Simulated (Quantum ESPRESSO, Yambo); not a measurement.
# A GW chain in Yambo: BiSCl (2H monolayer (Janus)), part 2 of 3

How does a plane-wave GW calculation on BiSCl (2H monolayer (Janus)) run from the first input to the gap?

Quantum ESPRESSO 7.5 and Yambo 5.3.0; PBE and many-body steps on it, plane waves. Known limits of the many-body steps: not at the basis limit.

So far. Step 2 (Ground state): The gap is indirect, with the least direct gap 0.28 eV higher. Step 3 (Bands along the symmetry lines): The gap is 1.749 eV, −0.008 eV from the run before at this level.

## Step 4: Empty states on the mesh, 9×9×1 mesh, 166 bands

Level of this step: DFT, PBE with spin-orbit coupling, plane waves, norm-conserving pseudopotentials (Quantum ESPRESSO).

The sums over transitions need many empty states on a uniform mesh; this step solves for them.

pw.in reads:

```
&control
  calculation = 'nscf'
  prefix = 'x'
  outdir = 'o'
  pseudo_dir = 'pseudo'
/
&system
  ibrav = 0
  nat = 3
  ntyp = 3
  ecutwfc = 76.0
  nbnd = 166
  force_symmorphic = .true.
  noncolin = .true.
  lspinorb = .true.
/
&electrons
  conv_thr = 1e-9
  electron_maxstep = 80
  diago_full_acc = .true.
  diago_thr_init = 5e-6
/
ATOMIC_SPECIES
  Bi 208.98 Bi.upf
  S 32.06 S.upf
  Cl 35.45 Cl.upf
CELL_PARAMETERS angstrom
  3.9265584558 0.0000000000 0.0000000000
  -1.9632792279 3.4004993721 0.0000000000
  0.0000000000 0.0000000000 15.0000000000
ATOMIC_POSITIONS crystal
  Bi 0.3333333333 0.6666666667 0.5082827954
  S 0.6666666667 0.3333333333 0.6117326686
  Cl 0.6666666667 0.3333333333 0.3799845359
K_POINTS automatic
  9 9 1 0 0 0
```

Started as:

```
$ OMP_NUM_THREADS=1 mpirun -n 4 pw.x -nk 4 -in pw.in > pw.out
```

What it wrote:

```text
[banner, memory and clock lines left out]
Program PWSCF v.7.5 starts

     Atomic positions and unit cell read from directory:
     o/x.save/

     Message from routine setup:
     using ibrav=0 with symmetry is DISCOURAGED, use correct ibrav instead

     G-vector sticks info

     bravais-lattice index     =            0
     lattice parameter (alat)  =       7.4201  a.u.
     unit-cell volume          =    1351.5827 (a.u.)^3
     number of atoms/cell      =            3
     number of atomic types    =            3
     number of electrons       =        36.00
     number of Kohn-Sham states=          166
     kinetic-energy cutoff     =      76.0000  Ry
     charge density cutoff     =     304.0000  Ry
     Exchange-correlation= PBE
                           (   1   4   3   4   0   0   0)
     Non magnetic calculation with spin-orbit

     celldm(1)=   7.420120  celldm(2)=   0.000000  celldm(3)=   0.000000
     celldm(4)=   0.000000  celldm(5)=   0.000000  celldm(6)=   0.000000

     crystal axes: (cart. coord. in units of alat)
               a(1) = (   1.000000   0.000000   0.000000 )
               a(2) = (  -0.500000   0.866025   0.000000 )
               a(3) = (   0.000000   0.000000   3.820139 )

     reciprocal axes: (cart. coord. in units 2 pi/alat)
               b(1) = (  1.000000  0.577350 -0.000000 )
               b(2) = (  0.000000  1.154701  0.000000 )
               b(3) = (  0.000000 -0.000000  0.261771 )
     Pseudo is Norm-conserving + core correction, Zval = 23.0
     Generated using ONCVPSP code by D. R. Hamann
     Using radial grid of 1562 points, 10 beta functions with:
     Pseudo is Norm-conserving + core correction, Zval =  6.0
     Generated using ONCVPSP code by D. R. Hamann
     Using radial grid of 1146 points, 10 beta functions with:
     Pseudo is Norm-conserving + core correction, Zval =  7.0
     Generated using ONCVPSP code by D. R. Hamann
     Using radial grid of 1028 points, 10 beta functions with:
     Bi               23.00   208.98000     Bi( 1.00)
     S                 6.00    32.06000     S ( 1.00)
     Cl                7.00    35.45000     Cl( 1.00)

      6 Sym. Ops. (no inversion) found

   Cartesian axes

     site n.     atom                  positions (alat units)
         1        Bi     tau(   1) = (  -0.0000000   0.5773503   1.9417110  )
         2        S      tau(   2) = (   0.5000000   0.2886751   2.3369040  )
         3        Cl     tau(   3) = (   0.5000000   0.2886751   1.4515938  )

     number of k points=    12
                       cart. coord. in units 2pi/alat
        k(    1) = (   0.0000000   0.0000000   0.0000000), wk =   0.0123457
        k(    2) = (   0.0000000   0.1283001   0.0000000), wk =   0.0740741
        k(    3) = (   0.0000000   0.2566001   0.0000000), wk =   0.0740741
[...]
k(   11) = (   0.2222222   0.5132002   0.0000000), wk =   0.1481481
        k(   12) = (   0.3333333   0.5773503   0.0000000), wk =   0.0246914

     Dense  grid:   121123 G-vectors     FFT dimensions: (  45,  45, 160)

     The potential is recalculated from file :
     o/x.save/charge-density

     Starting wfcs are   42 randomized atomic wfcs +  124 random wfcs

     Band Structure Calculation

     End of band structure calculation

          k = 0.0000 0.0000 0.0000 ( 15145 PWs)   bands (ev):

  -153.9380-153.9380-110.5265-110.5265 -85.9034 -85.9034 -85.8832 -85.8832
   -25.5445 -25.5445 -25.5006 -25.5006 -22.5793 -22.5793 -22.5184 -22.5184
   -22.5170 -22.5170 -15.7449 -15.7449 -14.3055 -14.3055  -9.8383  -9.8383
    -3.5581  -3.5581  -3.0598  -3.0598  -2.8922  -2.8922  -2.4671  -2.4671
[...]
[... 9 further rows ...]
[...]
24.9774  24.9774  25.3235  25.3236  25.8438  25.8466

          k = 0.0000 0.1283 0.0000 ( 15136 PWs)   bands (ev):

  -153.9380-153.9380-110.5265-110.5265 -85.9035 -85.9035 -85.8832 -85.8832
[...]
[... 9 further rows ...]
[...]
25.1288  25.1295  25.3661  25.3843  25.9013  25.9055

          k = 0.0000 0.2566 0.0000 ( 15128 PWs)   bands (ev):

  -153.9380-153.9380-110.5265-110.5265 -85.9035 -85.9035 -85.8832 -85.8832
[...]
12.8480  12.9514  13.2255  13.2365  13.7051  13.7231  14.0429  14.0631
     [... 9 further rows ...]
    24.3741  24.3800  24.4973  24.4988  24.6429  24.6529  25.4172  25.4413
    25.6858  25.7125  26.0511  26.0573  26.1290  26.1298

          k = 0.0000 0.3849 0.0000 ( 15116 PWs)   bands (ev):

     [... further k-points ...]

     highest occupied, lowest unoccupied level (ev):    -1.7653   -0.0083

     XML data file, pseudopotentials, collected wavefunctions
```

It took 3.7 min on 4 MPI ranks of Arm Neoverse V2, shared host; peak memory 2.1 GiB; 15 min of CPU time.

Numbers from this step:

* gap: 1.757 eV
* k of the valence top: 0.1111, 0.1111, 0
* k of the conduction bottom: 0, 0, 0
* least direct gap: 2.032 eV
* k points computed: 12
* lowest point of the top converged band, above the valence top: 27.61 eV

On this mesh the gap is 1.757 eV.

## Step 5: Conversion and set-up

This step: Yambo 5.3.0; conversion and set-up on PBE with spin-orbit coupling, plane waves, norm-conserving pseudopotentials.

The states are converted to the many-body program's format and the q mesh is built.

Started as:

```
$ (cd o/x.save; p2y > p2y.log; mv SAVE ../..); yambo > setup.log
```

What it wrote:

```text
 Yambo, version 5.3.0

 [02] CORE Variables Setup
 =========================

  [02.01] Unit cells
  ==================

  Cell kind             :  HCP
  Atoms in the cell     :  Bi  S  Cl
  number of Bi atoms    :  1
  number of S  atoms    :  1
  number of Cl atoms    :  1

  List of atomic masses
  Mass of Bi    :  208.9800
  Mass of S     :  32.06000
  Mass of Cl    :  35.45000

  List of atomic coordinates    : [cc]
  Bi1       : -0.37101E-09   4.2840       14.408      order 1
  S1       :   3.71006   2.14200  17.34011  order 2
  Cl1       :   3.71006   2.14200  10.77100  order 3

  Alat factors          :   7.42012   6.42601  28.34589 [a.u.]
  Direct lattice volume :   1351.58    [a.u.]
  Direct lattice vectors:  A[ 1 ]  A[ 2 ]  A[ 3 ]
   A[ 1 ]:  1.000000  0.000000  0.000000  [iru]
   7.420120  0.000000  0.000000  [cc]
   A[ 2 ]: -0.500000  1.000000  0.000000  [iru]
  -3.710060  6.426013  0.000000  [cc]
   A[ 3 ]:  0.000000  0.000000  1.000000  [iru]
    0.00000   0.00000  28.34589  [cc]

  Recip. lattice volume :  0.183526 [a.u.]
  Recip. lattice vectors:  B[ 1 ]  B[ 2 ]  B[ 3 ]
   B[ 1 ]:  1.000000  0.500000  0.000000  [iku]
   0.846777  0.488887 -0.000000  [cc]
   B[ 2 ]:  0.000000  1.000000  0.000000  [iku]
   0.000000  0.977774  0.000000  [cc]
   B[ 3 ]:  0.000000  0.000000  1.000000  [iku]
   0.000000 -0.000000  0.221661  [cc]

  [02.02] Symmetries
  ==================

  Inversion symmetry    : yes
  Spatial inversion     : no
  Inversion index       :   7
  K-space Time-reversal : yes
  Magnetic symmetries   : no
  Time-reversal derived K-space symmetries:   7  12
  Group table correct   : yes
  Symmetries units      :  [cc]

   [S  1]:   1.0000       0.0000       0.0000      0.17571E-16   1.0000       0.0000       0.0000       0.0000       1.0000
   [S  2]: -0.500000  0.866025  0.000000 -0.866025 -0.500000  0.000000  0.000000  0.000000  1.000000
   [S  3]: -0.500000 -0.866025  0.000000  0.866025 -0.500000  0.000000  0.000000  0.000000  1.000000
   [S  4]:  -1.0000       0.0000       0.0000     -0.17571E-16   1.0000       0.0000       0.0000       0.0000       1.0000
   [S  5]:  0.500000  0.866025  0.000000  0.866025 -0.500000  0.000000  0.000000  0.000000  1.000000
   [S  6]:  0.500000 -0.866025  0.000000 -0.866025 -0.500000  0.000000  0.000000  0.000000  1.000000
   [S* 7]:  -1.0000      -0.0000      -0.0000     -0.17571E-16  -1.0000      -0.0000      -0.0000      -0.0000      -1.0000
   [S* 8]:  0.500000 -0.866025 -0.000000  0.866025  0.500000 -0.000000 -0.000000 -0.000000 -1.000000
   [S* 9]:  0.500000  0.866025 -0.000000 -0.866025  0.500000 -0.000000 -0.000000 -0.000000 -1.000000
   [S*10]:   1.0000      -0.0000      -0.0000      0.17571E-16  -1.0000      -0.0000      -0.0000      -0.0000      -1.0000
   [S*11]: -0.500000 -0.866025 -0.000000 -0.866025  0.500000 -0.000000 -0.000000 -0.000000 -1.000000
[...]
WF components:  15136
  K [ 3]         [rlu]:  0.000000  0.222222  0.000000
         WF components:  15128
[...]
K [ 8]         [rlu]:  0.111111  0.333333  0.000000
[...]
K [ 9]         [rlu]:  0.111111  0.444444  0.000000
[...]
K [10]         [rlu]:  0.222222  0.222222  0.000000
[...]
K [11]         [rlu]:  0.222222  0.333333  0.000000
         WF components:  15101
  K [12]         [rlu]:  0.333333  0.333333  0.000000
         WF components:  15090

  [02.05] Energies & Occupations
  ==============================

  [X] === General ===
  [X] Electronic Temperature                        :  0.000000  0.000000 [eV K]
  [X] Bosonic    Temperature                        :  0.000000  0.000000 [eV K]
  [X] Finite Temperature mode                       : no
  [X] El. density                                   :  0.17974E+24 [cm-3]
  [X] Fermi Level                                   : -1.765335 [eV]

  [X] === Gaps and Widths ===
  [X] Conduction Band Min                           :  1.757064 [eV]
  [X] Valence Band Max                              :  0.000000 [eV]
  [X] Filled Bands                                  :   36
  [X] Empty Bands                                   :   37  166
  [X] Direct Gap                                    :  2.032193 [eV]
  [X] Direct Gap localized at k                     :   6
  [X] Indirect Gap                                  :  1.757064 [eV]
  [X] Indirect Gap between kpts                     :   6   1
  [X] Last valence band width                       :  0.528333 [eV]
  [X] 1st conduction band width                     :  0.511525 [eV]

  E @ K [ 1]:  [eV]
  -152.1726 -152.1726 -108.7611 -108.7611  -84.1381  -84.1381  -84.1179  -84.1179
[...]
occ @ K [ 1]
[...]
E @ K [ 2]:  [eV]
[...]
occ @ K [ 2]
[...]
E @ K [ 3]:  [eV]
[...]
occ @ K [ 3]
[...]
E @ K [ 8]:  [eV]
[...]
occ @ K [ 8]
[...]
E @ K [ 9]:  [eV]
[...]
occ @ K [ 9]
[...]
E @ K [10]:  [eV]
[...]
occ @ K [10]
[...]
E @ K [11]:  [eV]
[...]
occ @ K [11]
[...]
E @ K [12]:  [eV]
[...]
occ @ K [12]
[...]
0.000000  0.000000  0.000000  0.000000  0.000000  0.000000  0.000000  0.000000
   0.000000  0.000000  0.000000  0.000000  0.000000  0.000000  0.000000  0.000000

 [03] Transferred momenta grid and indexing
 ==========================================

 IBZ Q-points                                      :  12
 BZ  Q-points                                      :   81

 K/Q-points units:
 rlu = crystal or reduced units; cc = cartesian coordinates; iku = interal k-units

 Q [ 1]         [rlu]:  0.000000  0.000000  0.000000
 Q [ 2]         [rlu]:  0.22543E-17  0.11111       0.0000
 Q [ 3]         [rlu]:  0.45087E-17  0.22222       0.0000
[...]
Q [ 8]         [rlu]:  0.111111  0.333333  0.000000
 Q [ 9]         [rlu]:  0.111111  0.444444  0.000000
 Q [10]         [rlu]:  0.222222  0.222222  0.000000
 Q [11]         [rlu]:  0.222222  0.333333  0.000000
 Q [12]         [rlu]:  0.333333  0.333333  0.000000

  [03.01] X indexes
  =================

   [03.01.01] Sigma indexes
   ========================

 [06] Game Over & Game summary
```

(Continued in part 3 of 3.)

[Paths, hosts, dates, memory and timing lines, banners, echoed tables and standing remarks are left out of the program output.]

[Logs are printed without paths, hosts, clocks, repeated set-up lines and the standing remarks that a program may print on its own settings, such as how far it seeks lower states.]

[Runs of the session that timed out or met a known fault of the program may be left out.]

[Hosts, paths, dates, database ids (printed as entryN), source tags and the programs' standing remarks are cut or masked in the printed files.]
